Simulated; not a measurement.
# Amorphous B2O3: valence band and core levels

Aim: make a small model of amorphous B2O3 and see how disorder spreads its core levels and valence spectrum.

Program: an electronic-structure code. Level of theory: DFT, PBE, plane-wave PAW, default files, scalar-relativistic. Results are calculated unless marked as measured.

### Step 1. The starting structure

The cell holds 40 atoms: 16 B and 24 O. Cell: a = 7.937 Å, b = 7.937 Å, c = 7.937 Å, α = 90.0°, β = 90.0°, γ = 90.0°. How the cell was made: glass; density 1.85 g/cm³; hottest run set to 2600 K; random start, relaxed, three short dynamics runs, relaxed.

### Step 2. Relaxation

Random starting positions are first pushed apart, with loose settings.

input.yaml

```yaml
crystal:
  lattice:
    - [7.936535026, 0.0, 0.0]
    - [0.0, 7.936535026, 0.0]
    - [0.0, 0.0, 7.936535026]
  atoms:
    - { symbol: B, position: [0.5381643515, 0.3432708698, 0.3690672398] }
    - { symbol: B, position: [0.3744967656, 0.9874449902, 0.6327562726] }
    - { symbol: B, position: [0.6743239305, 0.3299634554, 0.6799176612] }
    - { symbol: B, position: [0.1229723749, 0.051729232, 0.8501913468] }
    - { symbol: B, position: [0.7852109593, 0.048083487, 0.2074392662] }
    - { symbol: B, position: [0.1222823988, 0.1863363187, 0.4972679127] }
    - { symbol: B, position: [0.7594665768, 0.5398572043, 0.1068800786] }
    - { symbol: B, position: [0.8661860785, 0.1396589096, 0.4396577575] }
    - { symbol: B, position: [0.8869644908, 0.4541357016, 0.5392471125] }
    - { symbol: B, position: [0.9704891521, 0.2759831364, 0.8947901879] }
    - { symbol: B, position: [0.3618555214, 0.3120410174, 0.8812891944] }
    - { symbol: B, position: [0.692619621, 0.799769674, 0.9736249402] }
    - { symbol: B, position: [0.4183428309, 0.5427339294, 0.8686842626] }
    - { symbol: B, position: [0.6312633535, 0.6540000793, 0.5922215684] }
    - { symbol: B, position: [0.2108286452, 0.449659109, 0.9875383909] }
    - { symbol: B, position: [0.9092304262, 0.7674444127, 0.5336816651] }
    - { symbol: O, position: [0.8688657706, 0.6308824662, 0.3975692661] }
    - { symbol: O, position: [0.5263196631, 0.19858352, 0.5728201413] }
    - { symbol: O, position: [0.3136245277, 0.7813993248, 0.8275204226] }
    - { symbol: O, position: [0.993796309, 0.8349731186, 0.059263361] }
    - { symbol: O, position: [0.4916721618, 0.4759116102, 0.5308136136] }
    - { symbol: O, position: [0.1549332778, 0.9569553705, 0.9870042725] }
    - { symbol: O, position: [0.2629831049, 0.9573361407, 0.2082181025] }
    - { symbol: O, position: [0.0847437252, 0.7322297513, 0.8164061459] }
    - { symbol: O, position: [0.1997285362, 0.9537573482, 0.3997326718] }
    - { symbol: O, position: [0.1858680967, 0.300574467, 0.1128111036] }
    - { symbol: O, position: [0.1180704, 0.5764275422, 0.1735773013] }
    - { symbol: O, position: [0.9959721602, 0.5497892801, 0.8717219346] }
    - { symbol: O, position: [0.7075035419, 0.4485620671, 0.2596123833] }
    - { symbol: O, position: [0.8721044824, 0.8852744206, 0.7840334477] }
    - { symbol: O, position: [0.9472550512, 0.3537920127, 0.6903758925] }
    - { symbol: O, position: [0.5584815295, 0.7641263582, 0.2278907228] }
    - { symbol: O, position: [0.0119718435, 0.3846971665, 0.2381909236] }
    - { symbol: O, position: [0.7722750396, 0.3447910684, 0.923225913] }
    - { symbol: O, position: [0.6971293876, 0.5375460266, 0.896593835] }
    - { symbol: O, position: [0.1992011714, 0.3973853029, 0.3008830242] }
    - { symbol: O, position: [0.3747756895, 0.0674622452, 0.3258795382] }
    - { symbol: O, position: [0.2561274072, 0.6568970399, 0.0934878328] }
    - { symbol: O, position: [0.7476926948, 0.2133255054, 0.2858076449] }
    - { symbol: O, position: [0.1834717959, 0.7263611843, 0.4804130699] }
kpoints:
  mp_grid: { grid: [1, 1, 1] }
scf:
  occupations: { method: fermi_dirac, width: 0.1 }
  n_extra_bands: 26
hamiltonian:
  xc: pbe
  pseudopotentials: { kind: paw }
output:
  forces: true
basis:
  ecutwfc: 320
relax:
  f_tol: 0.2
  max_steps: 25
```

The run is started by

```sh
dft run input.yaml --threads 8 --pin off --max-ram 40960MiB --backend cuda --events-out ev --progress --plain --runs-dir out
```

Numbers of over 12 decimals in the logs are rounded to 6 here.

Output:

```text
Warning: basis.ecutwfc = 320 eV is below the records' recommended 420 eV, and the density's cutoff is lower with it unless basis.ecutrho_ratio is high enough to keep the records' density cutoff: compare with a run at a higher cutoff
The last accepted step is kept in <dir> (removed where the run ends without a failure and the disk answers)
scf.n_extra_bands = 26 over 96 filled bands (N_el = 192.0): the run solves 122 bands
Engine: dft, aarch64-unknown-linux-gnu
Pseudopotentials: kind: paw
Pseudopotential: B, paw, valence charge 3, recommended cutoff 420 eV (normal), B.paw
Pseudopotential: O, paw, valence charge 6, recommended cutoff 420 eV (normal), O.paw
Functional definition: PBE
  parameter kappa = 0.804
  parameter beta = 0.066725
  exchange = pbe_x(kappa = kappa, mu = beta*pi^2/3)
  correlation = pbe_c(beta = beta)
[...]
Crystal: 40 atoms, lattice volume = 499.911 Å³
Basis set: ecut = 320 eV, 6619 PW (Γ), exchange–correlation on 96×96×96 points (8 copies of the dense FFT grid, shifted against one another)
Bands: 122, of which v1, the nominal top of the filled ones, is band 96 counted from 1 (95 counted from 0)
Symmetry: 1 space group operations
Space group: P1 (ITA 1), of the structure as read, at distance tolerance 7.9e-5 Å
k-points: 1
Non-local potential: B, projectors of the file, l = 0: 2, l = 1: 2, l = 2: 1
Non-local potential: O, projectors of the file, l = 0: 2, l = 1: 2, l = 2: 1
PAW form: soft (Blöchl's): semilocal exchange-correlation on the pseudo side does not see the compensation charge
PAW one-centre angular grid: B, 110 points (default); XC on 64 Gauss nodes
PAW one-centre angular grid: O, 110 points (default); XC on 64 Gauss nodes
Initial density: superposition of atomic densities (neutral atoms: chi_scale 0, normalization atom), corrected by the library's trained network
Initial wavefunctions: pseudopotential atomic-orbital guess
[...]
Functional: x = pbe(κ = 0.804, μ = 0.219515), c = pbe(β = 0.066725)
SCF iter   1: F=—  HF=-15993.516120 eV  |F-HF|=—  |Δ(HF+E_count)|=         —  Δρ=2.26e-2  dr2=2.41e0  ethr=1.77e-3  ⟨swp⟩=4.0  Hψ=467  notcnv=0
preconditioner: auto → LDOS  [metal: Δε(μ)=0.083 eV  Ē_g=9.210 eV  σ=0.100 eV  W_gap=0.20  n_scr=92 (ndim 8)  ℏωp=23.0 eV  f_vac=0.068  D(μ)=20.86/eV (n_scr^D=178)  β→1.0]
SCF iter   2: F=—  HF=-15993.396808 eV  |F-HF|=—  |Δ(HF+E_count)|=   1.19e-1  Δρ=1.63e-2  dr2=1.51e0  ethr=1.26e-3  ⟨swp⟩=3.0  Hψ=255  notcnv=0
[...]
SCF iter   8: F=-15993.336442 eV  HF=-15993.336485 eV  |F-HF|=4.34e-5  |Δ(HF+E_count)|=   8.12e-6  Δρ=9.77e-5  dr2=5.16e-5  ethr=5.21e-8  ⟨swp⟩=2.0  Hψ=374  notcnv=0
SCF 1 converged in 8 iterations: F = -15993.336442 eV  dr2 = 5.16e-5
[...]
relax step   1: F+E_penalty+E_count = -15993.33644182 eV  Δ(F+E_penalty+E_count) = +0.000e0 eV  max|allowed force component| = 8.472e0 eV/Å  Δτ_max = 0.0000 Å  (8 SCF iters, dr2 threshold 1.00e-4 eV, accepted)
[...]
relax step   2: F+E_penalty+E_count = -16008.07161213 eV  Δ(F+E_penalty+E_count) = -1.474e1 eV  max|allowed force component| = 5.965e0 eV/Å  Δτ_max = 0.1950 Å  (9 SCF iters, dr2 threshold 1.00e-4 eV, accepted)
[...]
relax step   6: F+E_penalty+E_count = -16051.62293347 eV  Δ(F+E_penalty+E_count) = -7.781e0 eV  max|allowed force component| = 6.255e0 eV/Å  Δτ_max = 0.2000 Å  (11 SCF iters, dr2 threshold 1.00e-4 eV, accepted)
[...]
relax step  16: F+E_penalty+E_count = -16089.00129494 eV  Δ(F+E_penalty+E_count) = -1.599e0 eV  max|allowed force component| = 2.082e0 eV/Å  Δτ_max = 0.1952 Å  (12 SCF iters, dr2 threshold 1.00e-4 eV, accepted)
[...]
relax step  25: F+E_penalty+E_count = -16103.88262882 eV  Δ(F+E_penalty+E_count) = -9.261e-1 eV  max|allowed force component| = 1.301e0 eV/Å  Δτ_max = 0.1986 Å  (16 SCF iters, accepted)
Step failed. What follows is not a result of the run: it is the report of the last solve that finished, which converged after 16 SCF iterations.
Free energy (F): -16103.882629 eV
Harris-Foulkes:  -16103.882629 eV  (|F-HF|=5.46e-8)
Internal energy: -16103.663752 eV  (E = F + TS)
E sigma→0 (E₀):  -16103.773190 eV
Entropy (-TS):   -0.218877 eV (-5.472 meV/atom)
Fermi energy:    1.934270 eV
--- Per-component energies (eV) ---
  E_band       = -1331.945407
  E_kinetic    = 5012.576746
  E_local      = -14944.166274  (includes V_loc(G=0)·N_el)
  E_nonlocal   = 1313.901545
  E_hartree    = 5513.391900
  E_xc         = -2269.324406
  E_vxc        = -2846.577926  (∫ρ·V_xc dr)
  E_paw        = -5044.814803  (= ΣΔE_a)
  E_vpaw       = -894.616173  (= ΣTr[D̂ρ^β])
  E_aug_tail   = 0.152737  (compensation charges beyond the density's cutoff)
  E_ewald      = -5685.381198
  E_smearing   = -0.218877  (= −TS)
  E_closure    = 0.000000  (closes the sum)
  Σ components = -16103.882629   (vs F -16103.882629, Δ=0.00e0)
--- Forces (eV/Å), atoms counted from 1 ---
  atom   1  B     -0.12702059    -0.29134636     0.32356740
  atom   2  B      1.10512797     1.30100271    -0.27616888
  atom   3  B      0.01013962    -0.01798160     0.04809406
  atom   4  B      0.71347197    -0.21784103     0.11988840
  atom   5  B     -0.04471657    -0.03187662    -0.02021504
  atom   6  B     -0.44572683    -0.42172354     0.15904670
  atom   7  B     -0.12940204     0.09530438    -0.08952479
  atom   8  B     -0.34163192     0.20467068     0.25229329
[...]
atom  37  O     -0.96111533     0.05501224     0.22036765
  atom  38  O     -0.09243013    -0.38271311    -0.02111326
  atom  39  O      0.16851994     0.26067048    -0.33436065
  atom  40  O     -0.18607428    -0.13025277     0.01630455
  max |Σ_I F_I| component: 1.82e-4 eV/Å
End of that report.
this run last wrote the structure of step 25 to <dir>
Error: geometry relaxation did not converge after 25 steps: max|allowed force component| = 1.30e0 eV/Å (threshold 2.0e-1). Raise `relax.max_steps` over both its present limit and 25, loosen `relax.f_tol`, or start from a geometry closer to equilibrium. Where this run's directory can be resumed (`checkpoint.write`), a resume goes on for up to `relax.max_steps` more
```

Run time: 9 s. Hardware: 1 × NVIDIA GB200 with 8 threads of Arm Neoverse V2, shared host; peak memory 1.1 GiB.

The run stopped without converging, so none of its numbers is a property of the system.

The program's message: “Error: geometry relaxation did not converge after 25 steps: max|allowed force component| = 1.30e0 eV/Å (threshold 2.0e-1). Raise `relax.max_steps` over both its present limit and 25, loosen `relax.f_t …”

[end of part 1 of 7]

[Logs are printed without paths, hosts, clocks, repeated set-up lines and the standing remarks that a program may print on its own settings, such as how far it seeks lower states.]

[Hosts, paths, dates, database ids (printed as entryN), source tags and the programs' standing remarks are cut or masked in the printed files.]

[Maps of the electrostatic potential energy from the program leave out the sawtooth potential of an applied field or a dipole correction, so their vacuum need not be flat; work functions include it.]
